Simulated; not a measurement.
**NaCl (001) on Al(100): work function and capacitance**

Aim: how a film of NaCl (001) changes the work function of Al(100), and how thick it looks to a field.

Calculated with an electronic-structure code; plane-wave DFT, PBE, built-in PAW.

Most raw output is cut from this account.

## (1) The structure

The cell holds 8 atoms: 8 Al. Its edges and angles: a = 3.988 Å, b = 3.988 Å, c = 24.150 Å, α = 90.0°, β = 90.0°, γ = 90.0°. Vacuum lies along c.

## (2) The bare metal

The metal alone, strained to the film's lattice, gives the work function from which the change is counted. The dipole correction removes the false field that a one-sided slab makes across the periodic vacuum, so each face gets a flat vacuum level of its own.

Contents of input.yaml:

```yaml
crystal:
  lattice:
    - [3.98808225, 0.0, 0.0]
    - [0.0, 3.98808225, 0.0]
    - [0.0, 0.0, 24.1503384518]
  atoms:
    - { symbol: Al, position: [0.0, 0.5, 0.3726655847] }
    - { symbol: Al, position: [0.5, 0.0, 0.3726655847] }
    - { symbol: Al, position: [0.0, 0.0, 0.4575551949] }
    - { symbol: Al, position: [0.5, 0.5, 0.4575551949] }
    - { symbol: Al, position: [0.0, 0.5, 0.5424448051] }
    - { symbol: Al, position: [0.5, 0.0, 0.5424448051] }
    - { symbol: Al, position: [0.0, 0.0, 0.6273344153] }
    - { symbol: Al, position: [0.5, 0.5, 0.6273344153] }
kpoints:
  mp_grid: { grid: [8, 8, 1] }
hamiltonian:
  xc: pbe
scf:
  occupations: { method: fermi_dirac, width: 0.1 }
  convergence: { dr2_threshold: 1.0e-09 }
efield:
  axis: 3
  dipole_correction: true
  ramp_position: 0.97
  ramp_width: 0.06
relax:
  f_tol: 0.01
  max_steps: 90
  constraints: [{ sites: [0, 1, 2, 3] }]
output:
  write_potential: true
  write_density: true
  volumetric_format: npy
```

Launch:

```bash
dft run input.yaml --threads 4 --pin off --max-ram 6144MiB --backend cpu --events-out ev --progress --plain --runs-dir out
```

Run time: 7.7 s. Hardware: 4 threads of Arm Neoverse V1, shared host; peak memory 0.56 GiB; 30 s of CPU time.

Step by step:

| step | energy less that of the first step (eV) | largest force component (eV/Å) |
| --- | --- | --- |
| 1 | 0.0000 | 0.0700 |
| 2 | -0.0012 | 0.0161 |
| 3 | -0.0012 | 0.0007 |

Forces are held to the 16 operations that the run works with; a distortion that breaks them can't arise in this run.

The atoms that moved most (Å):

```
atom     dx     dy      dz  length
 Al7  0.000  0.000   0.012   0.012
 Al8  0.000  0.000   0.012   0.012
 Al5  0.000  0.000  -0.008   0.008
 Al6  0.000  0.000  -0.008   0.008
```

This step gave:

* energy at zero smearing: -4298.1843 eV
* work function, upper face: 4.263 eV
* dipole along the normal: 5.83e-4 e·Å

Running mean over 2.05 and then 2.82 Å of the planar mean; the ramp of the sawtooth is left out. The electron's electrostatic potential energy less the Fermi level by z:

| z (Å) | electron's electrostatic potential energy less the Fermi level (eV) |
| --- | --- |
| 3 | 4.27 |
| 4 | 4.27 |
| 5 | 4.24 |
| 6 | 3.95 |
| 7 | 2.38 |
| 8 | -0.481 |
| 9 | -3.20 |
| 10 | -4.49 |
| 11 | -4.66 |
| 12 | -4.67 |
| 13 | -4.63 |
| 14 | -4.51 |
| 15 | -3.48 |
| 16 | -0.958 |
| 17 | 1.97 |
| 18 | 3.81 |
| 19 | 4.22 |
| 20 | 4.26 |
| 21 | 4.26 |

The relaxation took 3 steps and lowered the energy by 0.0012 eV; the largest force on the free atoms ends at 6.5e-4 eV/Å.

The work function of the upper face is 4.26 eV.

## (3) Film on the metal, relaxed, 10 atoms, units 1

System of this step: 1 unit of NaCl (001) on Al(100). The cell holds 10 atoms: 8 Al, 1 Na and 1 Cl. Cell: a = 3.988 Å, b = 3.988 Å, c = 26.492 Å, α = 90.0°, β = 90.0°, γ = 90.0°. Regions: metal, 8 atoms (8 Al); film, 2 atoms (1 Na and 1 Cl). Vacuum lies along c.

The structure is relaxed first, because levels and dipoles at a surface follow the positions of the outer atoms.

input.yaml, the sections that differ from step 2:

```yaml
crystal:
  lattice:
    - [3.98808225, 0.0, 0.0]
    - [0.0, 3.98808225, 0.0]
    - [0.0, 0.0, 26.4918384518]
  atoms:
    - { symbol: Al, position: [0.0, 0.5, 0.3397272717] }
    - { symbol: Al, position: [0.5, 0.0, 0.3397272717] }
    - { symbol: Al, position: [0.0, 0.0, 0.4171138533] }
    - { symbol: Al, position: [0.5, 0.5, 0.4171138533] }
    - { symbol: Al, position: [0.0, 0.5, 0.4945004349] }
    - { symbol: Al, position: [0.5, 0.0, 0.4945004349] }
    - { symbol: Al, position: [0.0, 0.0, 0.5718870164] }
    - { symbol: Al, position: [0.5, 0.5, 0.5718870164] }
    - { symbol: Na, position: [0.5, 0.5, 0.6602727283] }
    - { symbol: Cl, position: [0.0, 0.0, 0.6602727283] }
# kpoints, hamiltonian, scf, efield, relax, output: as in step 2
```

Run time: 42 s. Hardware: 4 threads; peak memory 0.73 GiB; 2.7 min of CPU time.

Step by step:

```
step  energy less that of the first step (eV)  largest force component (eV/Å)
   1                                   0.0000                          3.2856
   2                                  -0.6536                          1.2115
   3                                  -0.9678                          0.5933
   4                                  -1.0982                          0.2573
   5                                  -1.1683                          0.1500
   6                                  -1.2000                          0.0772
   7                                  -1.2132                          0.0563
   8                                  -1.2152                          0.0226
   9                                  -1.2157                          0.0040
```

The run keeps the 8 symmetry operations that it works with, so distortions that break them were not tested.

The atoms that moved most (Å):

| atom | dx | dy | dz | length |
| --- | --- | --- | --- | --- |
| Cl10 | 0.000 | 0.000 | 1.157 | 1.157 |
| Na9 | 0.000 | 0.000 | 1.076 | 1.076 |
| Al7 | 0.000 | 0.000 | 0.103 | 0.103 |
| Al8 | 0.000 | 0.000 | -0.049 | 0.049 |

This step gave:

| Item | Value |
| --- | --- |
| energy at zero smearing | -6867.4725 eV |
| work function, upper face | 3.913 eV |
| work function, lower face | 4.289 eV |
| dipole along the normal | 0.03302 e·Å |
| step between the vacuum levels | -0.3757 eV |

Running mean over 2.05 and then 2.82 Å of the planar mean; the ramp of the sawtooth is left out. Table of electron's electrostatic potential energy less the Fermi level by z:

| z (Å) | electron's electrostatic potential energy less the Fermi level (eV) |
| --- | --- |
| 3.5 | 4.29 |
| 4.0 | 4.29 |
| 4.5 | 4.28 |
| 5.0 | 4.26 |
| 5.5 | 4.19 |
| 6.0 | 3.97 |
| 6.5 | 3.40 |
| 7.0 | 2.40 |
| 7.5 | 1.04 |
| 8.0 | -0.468 |
| 8.5 | -1.94 |
| 9.0 | -3.19 |
| 9.5 | -4.04 |
| 10.0 | -4.48 |
| 10.5 | -4.61 |
| 11.0 | -4.64 |
| 11.5 | -4.65 |
| 12.0 | -4.65 |
| 12.5 | -4.63 |
| 13.0 | -4.60 |
| 13.5 | -4.56 |
| 14.0 | -4.47 |
| 14.5 | -4.17 |
| 15.0 | -3.51 |
| 15.5 | -2.49 |
| 16.0 | -1.43 |
| 16.5 | -0.766 |
| 17.0 | -0.595 |
| 17.5 | -0.813 |
| 18.0 | -1.27 |
| 18.5 | -1.54 |
| 19.0 | -1.25 |
| 19.5 | -0.311 |
| 20.0 | 0.952 |
| 20.5 | 2.24 |
| 21.0 | 3.25 |
| 21.5 | 3.74 |
| 22.0 | 3.87 |
| 22.5 | 3.90 |
| 23.0 | 3.91 |

The relaxation took 9 steps and lowered the energy by 1.2 eV; the largest force on the free atoms ends at 0.0040 eV/Å.

The work function is now 3.91 eV, -0.35 eV from the bare metal.

## (4) Single point, 10 atoms, units 1, field 0.1 V/Å

A sawtooth potential applies the field, turning back in the middle of the vacuum. With the dipole correction the typed value is the field outside the slab. The induced dipole is small, so the SCF threshold is tight.

Contents of input.yaml:

```yaml
crystal:
  lattice:
    - [3.98808225, 0.0, 0.0]
    - [0.0, 3.98808225, 0.0]
    - [0.0, 0.0, 26.4918384518]
  atoms:
    - { symbol: Al, position: [0.0, 0.5, 0.3397272717] }
    - { symbol: Al, position: [0.5, 0.0, 0.3397272717] }
    - { symbol: Al, position: [0.0, 0.0, 0.4171138533] }
    - { symbol: Al, position: [0.5, 0.5, 0.4171138533] }
    - { symbol: Al, position: [0.0, 0.5, 0.494330178] }
    - { symbol: Al, position: [0.5, 0.0, 0.494330178] }
    - { symbol: Al, position: [0.0, 0.0, 0.575775821] }
    - { symbol: Al, position: [0.5, 0.5, 0.5700277767] }
    - { symbol: Na, position: [0.5, 0.5, 0.7008712607] }
    - { symbol: Cl, position: [0.0, 0.0, 0.7039521984] }
kpoints:
  mp_grid: { grid: [8, 8, 1] }
hamiltonian:
  xc: pbe
scf:
  occupations: { method: fermi_dirac, width: 0.1 }
  convergence: { dr2_threshold: 1.0e-10 }
efield:
  axis: 3
  dipole_correction: true
  ramp_position: 0.97
  ramp_width: 0.06
  amplitude: 0.1
output:
  write_potential: true
  write_density: true
  volumetric_format: npy
```

It took 8.8 s on 4 threads; peak memory 0.72 GiB.

Numbers from this step:

- energy at zero smearing: -6867.4809 eV
- dipole along the normal: 0.1344 e·Å

The dipole is 0.134 e·Å.

## (5) Atoms held, 10 atoms, units 1, field -0.1 V/Å

Edit input.yaml of step 4 so:

```diff
@@ -28,3 +28,3 @@
   ramp_width: 0.06
-  amplitude: 0.1
+  amplitude: -0.1
 output:
```

It took 9 s on 4 threads; peak memory 0.73 GiB.

Numbers from this step:

| Quantity | Value |
| --- | --- |
| energy at zero smearing | -6867.4743 eV |
| dipole along the normal | -0.06829 e·Å |

The dipole is -0.0683 e·Å.

## (6) Response with the atoms held, 10 atoms, units 1

This step: plane-wave DFT, PBE, built-in PAW; a film on a metal in a field, atoms held.

The two fields give this film's response with the atoms held: the electronic part.

Numbers from this step:

```
equivalent conductor thickness p/(ε₀AE) : 11.53 Å
distance between the outer atoms        : 9.649 Å
vacuum-equivalent thickness             : -0.2133 Å
film thickness                          : 3.396 Å
```

Local field over the applied field, running mean. From the potentials at -0.1 and 0.1 V/Å; running mean over 2.05 and then 2.82 Å. Local field over applied field against z:

```
z (Å)  local field over applied field
  4.5                           0.988
  5.0                           0.971
  5.5                           0.933
  6.0                           0.863
  6.5                           0.755
  7.0                           0.614
  7.5                           0.457
  8.0                           0.303
  8.5                           0.173
  9.0                          0.0812
  9.5                          0.0279
 10.0                         0.00442
 10.5                         -2.1e-4
 11.0                         0.00121
 11.5                         0.00128
 12.0                          5.4e-4
 12.5                         0.00111
 13.0                         0.00134
 13.5                         -1.4e-4
 14.0                         0.00162
 14.5                          0.0154
 15.0                          0.0469
 15.5                          0.0970
 16.0                           0.157
 16.5                           0.215
 17.0                           0.258
 17.5                           0.286
 18.0                           0.311
 18.5                           0.349
 19.0                           0.413
 19.5                           0.510
 20.0                           0.630
 20.5                           0.751
 21.0                           0.853
 21.5                           0.926
 22.0                           0.968
```

Electrons, planar mean, per unit field. Table of induced electron density by z:

| z (Å) | induced electron density (e/Å³ per V/Å) |
| --- | --- |
| 4.5 | 2.5e-5 |
| 5.0 | 7.0e-5 |
| 5.5 | 1.9e-4 |
| 6.0 | 4.6e-4 |
| 6.5 | 0.00107 |
| 7.0 | 0.00222 |
| 7.5 | 0.00350 |
| 8.0 | 0.00332 |
| 8.5 | 8.2e-4 |
| 9.0 | -7.8e-4 |
| 9.5 | -9.9e-5 |
| 10.0 | 3.9e-4 |
| 10.5 | -7.2e-5 |
| 11.0 | -1.9e-4 |
| 11.5 | 1.5e-4 |
| 12.0 | 4.3e-5 |
| 12.5 | -1.7e-4 |
| 13.0 | 1.1e-4 |
| 13.5 | 1.4e-4 |
| 14.0 | -2.9e-4 |
| 14.5 | -2.6e-5 |
| 15.0 | 6.3e-4 |
| 15.5 | -3.0e-4 |
| 16.0 | -0.00238 |
| 16.5 | -0.00228 |
| 17.0 | -4.9e-4 |
| 17.5 | 0.00142 |
| 18.0 | 0.00151 |
| 18.5 | 2.4e-4 |
| 19.0 | -0.00125 |
| 19.5 | -0.00328 |
| 20.0 | -0.00257 |
| 20.5 | -0.00126 |
| 21.0 | -5.2e-4 |
| 21.5 | -1.9e-4 |
| 22.0 | -6.9e-5 |

By hand: between -0.1 and 0.1 V/Å the dipole changes by 0.2027 e·Å, a slope of 1.014 e·Å²/V. A perfect conductor of thickness t has p = ε₀AEt, so t = 180.95 × 1.014 / 15.905 = 11.53 Å (e/ε₀ = 180.95 V·Å, A in Å²).

From the metal's top layer to the film's top atom it is 3.4 Å, gap included. Seen from far outside, the potential is that of a bare conductor whose surface lies 0.21 Å over the top atom: the vacuum-equivalent thickness, -0.21 Å.

(Continued in part 2 of 3.)

[Logs are printed without paths, hosts, clocks, repeated set-up lines and the standing remarks that a program may print on its own settings, such as how far it seeks lower states.]

[Hosts, paths, dates, database ids (printed as entryN), source tags and the programs' standing remarks are cut or masked in the printed files.]

[Maps of the electrostatic potential energy from the program leave out the sawtooth potential of an applied field or a dipole correction, so their vacuum need not be flat; planar profiles and work functions include it.]
